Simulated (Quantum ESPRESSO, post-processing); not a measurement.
# SrO, rock salt type, strained in the (001) plane, stepped through biaxial strain in the plane, part 2 of 2

Wanted: a table for SrO, rock salt type, strained in the (001) plane against biaxial strain in the plane, and what can be fitted to it.

Quantum ESPRESSO 7.5; plane-wave DFT, PBE, GBRV ultrasoft pseudopotentials.

So far. Step 9 (Relaxing cell and ions, 3 %):  The last row is no step: it is a fresh SCF in the final cell with a new plane-wave basis, +1 meV from the row before.

## Step 11: Complex band structure, 3 %

Contents of m7.cbs.in:

```
&inputcond
  outdir = './out'
  prefixl = 'm7.scf'
  band_file = 'm7.cbs'
  ikind = 0
  ewind = 4.0
  epsproj = 1e-05
  nz1 = 7
  energy0 = 5.55
  denergy = -0.15
/
3
  0.00000000 0.00000000 1.00000000
  0.50000000 0.00000000 1.00000000
  0.50000000 0.50000000 1.00000000
45
```

Started as:

```
OMP_NUM_THREADS=1 mpirun -n 4 pwcond.x -in m7.cbs.in > m7.cbs.out
```

Elapsed: 51 s, on 4 MPI ranks of Arm Neoverse V2, shared host; peak memory 0.24 GiB; 3.4 min of CPU time.

K across = (0, 0) in the cell's reciprocal vectors; values within 0.0025 1/Å of each other count once, columns are sorted by size at each energy, a dash where no further value was kept. The Im kz of the slowest decaying states by energy, zero at the highest filled level of the SCF mesh:

| energy (eV) | decay 1 (Å⁻¹) | decay 2 (Å⁻¹) | decay 3 (Å⁻¹) |
| --- | --- | --- | --- |
| -1.05 | 0.7 | 1.11 | 1.30 |
| -0.75 | 0.59 | 1.07 | 1.27 |
| -0.45 | 0.38 | 1.03 | 1.24 |
| -0.15 | 0.202 | 0.418 | 0.992 |
| 0.00 | 0.013 | 0.242 | 0.301 |
| 0.15 | 0.109 | 0.274 | 0.395 |
| 0.45 | 0.177 | 0.322 | 0.485 |
| 0.90 | 0.228 | 0.373 | 0.545 |
| 1.20 | 0.247 | 0.398 | 0.563 |
| 1.50 | 0.258 | 0.418 | 0.572 |
| 1.80 | 0.262 | 0.435 | 0.574 |
| 2.10 | 0.258 | 0.449 | 0.569 |
| 2.40 | 0.246 | 0.46 | 0.482 |
| 2.70 | 0.223 | 0.375 | 0.469 |
| 3.00 | 0.181 | 0.217 | 0.476 |
| 3.30 | 0.092 | 0.481 | 0.52 |
| 3.60 | 0.485 | 0.498 | 0.652 |
| 4.05 | 0.459 | 0.487 | 0.59 |
| 4.35 | 0.427 | 0.487 | 0.554 |
| 4.65 | 0.39 | 0.486 | 0.522 |
| 4.95 | 0.345 | 0.483 | 0.495 |
| 5.25 | 0.29 | 0.47 | 0.479 |
| 5.55 | 0.217 | 0.446 | 0.473 |

## Step 12: Relaxing cell and ions, 4 %

Contents of m8.relax.in:

```
&control
  prefix = 'm8.relax'
  outdir = './out'
  pseudo_dir = './pseudo'
  nstep = 40
  forc_conv_thr = 0.001
  calculation = 'vc-relax'
/
&system
  ibrav = 0
  nat = 4
  ntyp = 2
  ecutwfc = 50
  ecutrho = 250
  occupations = 'fixed'
/
&electrons
  conv_thr = 1e-10
  mixing_beta = 0.6
  electron_maxstep = 120
/
&ions
/
&cell
  cell_dofree = 'z'
  press_conv_thr = 0.3
/
ATOMIC_SPECIES
  Sr  87.6200  sr_pbe_v1.uspp.F.UPF
  O   15.9990  o_pbe_v1.2.uspp.F.UPF
CELL_PARAMETERS angstrom
  3.81979124904000 0.00000000000000 0.00000000000000
  0.00000000000000 3.81979124904000 0.00000000000000
  0.00000000000000 0.00000000000000 5.19422512900000
ATOMIC_POSITIONS crystal
  Sr  0.000000000000 0.000000000000 0.000000000000
  O   0.500000000000 0.500000000000 0.000000000000
  Sr  0.500000000000 0.500000000000 0.500000000000
  O   0.000000000000 0.000000000000 0.500000000000
K_POINTS automatic
  6 6 6 0 0 0
```

Started as:

```
OMP_NUM_THREADS=1 mpirun -n 4 pw.x -nk 4 -in m8.relax.in > m8.relax.out
```

Elapsed: 61 s, on 4 MPI ranks; peak memory 0.39 GiB; 4 min of CPU time.

Step by step:

| step | energy less that of the first step (eV) | largest force (eV/Å) | volume (Å³) |
| --- | --- | --- | --- |
| 1 | 0.0000 | 0.0000 | 75.79 |
| 2 | -0.0082 | 0.0000 | 75.35 |
| 3 | -0.0145 | 0.0000 | 74.86 |
| 4 | -0.0178 | 0.0000 | 74.14 |
| 5 | -0.0178 | 0.0000 | 74.20 |
| 6 | -0.0168 | 0.0000 | 74.20 |

| conventional cell, symmetrised | before | after | change |
| --- | --- | --- | --- |
| a (Å) | 3.820 | 3.820 | -0.0 % |
| b (Å) | 3.820 | 3.820 | -0.0 % |
| c (Å) | 5.194 | 5.085 | -2.1 % |
| volume (Å³/atom) | 18.95 | 18.55 | -2.1 % |

Final coordinates:

```xyz
4
Lattice="3.8198 0.0000 0.0000 0.0000 3.8198 0.0000 0.0000 0.0000 5.0853" Properties=species:S:1:pos:R:3 pbc="T T T"
Sr    0.0000    0.0000    0.0000
O     1.9099    1.9099    0.0000
Sr    1.9099    1.9099    2.5427
O     0.0000    0.0000    2.5427
```

 The last row is no step: it is a fresh SCF in the final cell with a new plane-wave basis, +1 meV from the row before.

Numbers from this step:

```
free energy                    : -2794.5262 eV
valence top, on the run's zero : 7.247 eV
```

## Step 13: Self-consistent run, 4 %

Contents of m8.scf.in:

```
&control
  prefix = 'm8.scf'
  outdir = './out'
  pseudo_dir = './pseudo'
  calculation = 'scf'
  tprnfor = .true.
/
&system
  ibrav = 0
  nat = 4
  ntyp = 2
  ecutwfc = 40
  ecutrho = 200
  occupations = 'fixed'
  nbnd = 20
/
&electrons
  conv_thr = 1e-09
  mixing_beta = 0.6
  electron_maxstep = 120
/
ATOMIC_SPECIES
  Sr  87.6200  sr_pbe_v1.uspp.F.UPF
  O   15.9990  o_pbe_v1.2.uspp.F.UPF
CELL_PARAMETERS angstrom
  3.81979124900000 0.00000000000000 0.00000000000000
  0.00000000000000 3.81979124900000 0.00000000000000
  0.00000000000000 0.00000000000000 5.08534580900000
ATOMIC_POSITIONS crystal
  Sr  0.000000000000 0.000000000000 0.000000000000
  O   0.500000000000 0.500000000000 0.000000000000
  Sr  0.500000000000 0.500000000000 0.500000000000
  O   0.000000000000 0.000000000000 0.500000000000
K_POINTS automatic
  6 6 6 0 0 0
```

Started as:

```
OMP_NUM_THREADS=1 mpirun -n 4 pw.x -nk 4 -in m8.scf.in > m8.scf.out
```

The job ended after 7.7 s (4 MPI ranks; peak memory 0.32 GiB; 31 s of CPU time).

Numbers from this step:

| Item | Value |
| --- | --- |
| free energy | -2794.5169 eV |
| conduction bottom, on the run's zero | 10.34 eV |
| gap by band count | 3.093 eV |

## Step 14: Complex band structure, 4 %

m8.cbs.in is the input of step 11 with these lines changed:

```diff
@@ -2,4 +2,4 @@
   outdir = './out'
-  prefixl = 'm7.scf'
-  band_file = 'm7.cbs'
+  prefixl = 'm8.scf'
+  band_file = 'm8.cbs'
   ikind = 0
```

Started as:

```
OMP_NUM_THREADS=1 mpirun -n 4 pwcond.x -in m8.cbs.in > m8.cbs.out
```

The job ended after 52 s (4 MPI ranks; peak memory 0.24 GiB).

K across = (0, 0) in the cell's reciprocal vectors; values within 0.0025 1/Å of each other count once, columns are sorted by size at each energy, a dash where no further value was kept. Im kz of the slowest decaying states against energy, zero at the highest filled level of the SCF mesh:

| energy (eV) | decay 1 (Å⁻¹) | decay 2 (Å⁻¹) | decay 3 (Å⁻¹) |
| --- | --- | --- | --- |
| -1.05 | 0.674 | 1.11 | 1.27 |
| -0.90 | 0.621 | 1.09 | 1.25 |
| -0.75 | 0.555 | 1.07 | 1.24 |
| -0.45 | 0.295 | 1.02 | 1.20 |
| -0.30 | 0.139 | 0.199 | 1.00 |
| -0.15 | 0.137 | 0.197 | 0.464 |
| 0.00 | 0.013 | 0.238 | 0.323 |
| 0.15 | 0.109 | 0.269 | 0.402 |
| 0.45 | 0.177 | 0.317 | 0.484 |
| 0.60 | 0.198 | 0.337 | 0.508 |
| 0.75 | 0.214 | 0.353 | 0.526 |
| 0.90 | 0.227 | 0.368 | 0.539 |
| 1.05 | 0.238 | 0.381 | 0.549 |
| 1.20 | 0.246 | 0.393 | 0.556 |
| 1.50 | 0.256 | 0.413 | 0.565 |
| 1.65 | 0.258 | 0.422 | 0.566 |
| 1.80 | 0.259 | 0.43 | 0.566 |
| 1.95 | 0.257 | 0.437 | 0.565 |
| 2.10 | 0.253 | 0.444 | 0.553 |
| 2.40 | 0.238 | 0.455 | 0.463 |
| 2.55 | 0.226 | 0.411 | 0.46 |
| 2.70 | 0.208 | 0.35 | 0.464 |
| 2.85 | 0.185 | 0.276 | 0.468 |
| 3.00 | 0.151 | 0.171 | 0.471 |
| 3.30 | 0.476 | 0.51 | 0.654 |
| 3.45 | 0.478 | 0.5 | 0.631 |
| 3.60 | 0.48 | 0.488 | 0.61 |
| 3.75 | 0.475 | 0.481 | 0.59 |
| 3.90 | 0.462 | 0.482 | 0.571 |
| 4.05 | 0.447 | 0.482 | 0.554 |
| 4.35 | 0.415 | 0.482 | 0.524 |
| 4.50 | 0.396 | 0.482 | 0.51 |
| 4.65 | 0.376 | 0.481 | 0.497 |
| 4.80 | 0.354 | 0.48 | 0.485 |
| 4.95 | 0.33 | 0.474 | 0.478 |
| 5.25 | 0.271 | 0.453 | 0.474 |
| 5.40 | 0.235 | 0.443 | 0.471 |
| 5.55 | 0.191 | 0.432 | 0.468 |

## Step 15: The series side by side

The series in one table, energies over the lowest:

| biaxial strain in the plane | energy (eV) | gap on the mesh (eV) | peak of the slowest decay at Γ (1/Å) | energy of that peak over the valence top (eV) | peak of the slowest decay at (1/2, 1/2) (1/Å) |
| --- | --- | --- | --- | --- | --- |
| -4 % | 0.1534 | 3.175 | 0.269 | 1.8 | 0.379 |
| -3 % | 0.0831 | 3.215 | 0.269 | 1.8 | 0.373 |
| -2 % | 0.0358 | 3.255 | 0.269 | 1.8 | 0.372 |
| -1 % | 0.0089 | 3.295 | 0.268 | 1.8 | 0.368 |
| 0 % | 0.0000 | 3.335 | 0.267 | 1.95 | 0.364 |
| 1 % | 0.0069 | 3.27 | 0.265 | 1.8 | 0.362 |
| 2 % | 0.0276 | 3.208 | 0.264 | 1.8 | 0.361 |
| 3 % | 0.0605 | 3.149 | 0.262 | 1.8 | 0.359 |
| 4 % | 0.1040 | 3.093 | 0.259 | 1.8 | 0.358 |

## Step 16: By hand

Within ±2 % E = 79.4 eV × ε². With E = V M ε² for equal strain along both axes, M = 79.4/70.07 Å³ × 160.2 = 181 GPa.

## Step 17: Results

| Item | Value |
| --- | --- |
| gap on the mesh, at -4 % and at 4 % | 3.17, 3.09 eV |
| peak of the slowest decay at Γ, at -4 % and at 4 % | 0.27, 0.26 1/Å |
| energy of that peak over the valence top, at -4 % and at 4 % | 1.80, 1.80 eV |
| peak of the slowest decay at (1/2, 1/2), at -4 % and at 4 % | 0.38, 0.36 1/Å |
| biaxial modulus, with c free | 181 GPa |

**Reading.** The series holds 9 members (PBE, GBRV ultrasoft). From -4 % to 4 % the gap on the mesh goes from 3.17 to 3.09 eV by way of 3.33 at 0 %. Strain of either sign splits the degenerate band edges, which is one way to get a peak at zero. From -4 % to 4 % the peak of the slowest decay at Γ falls from 0.27 to 0.26 1/Å. From -4 % to 4 % the energy of that peak over the valence top goes from 1.80 to 1.80 eV by way of 1.95 at 0 %. From -4 % to 4 % the peak of the slowest decay at (1/2, 1/2) falls from 0.38 to 0.36 1/Å. Atoms keep their symmetric sites, so polar or tilted distortions are left out; semilocal gaps and decay constants are too small; no spin-orbit coupling; three points across.

[Logs are printed without paths, hosts, clocks, repeated set-up lines and the standing remarks that a program may print on its own settings, such as how far it seeks lower states.]

[Hosts, paths, dates, database ids (printed as entryN), source tags and the programs' standing remarks are cut or masked in the printed files.]

[Maps of the electrostatic potential energy from the unnamed code leave out the sawtooth potential of an applied field or a dipole correction, so their vacuum need not be flat; planar profiles and work functions include it.]
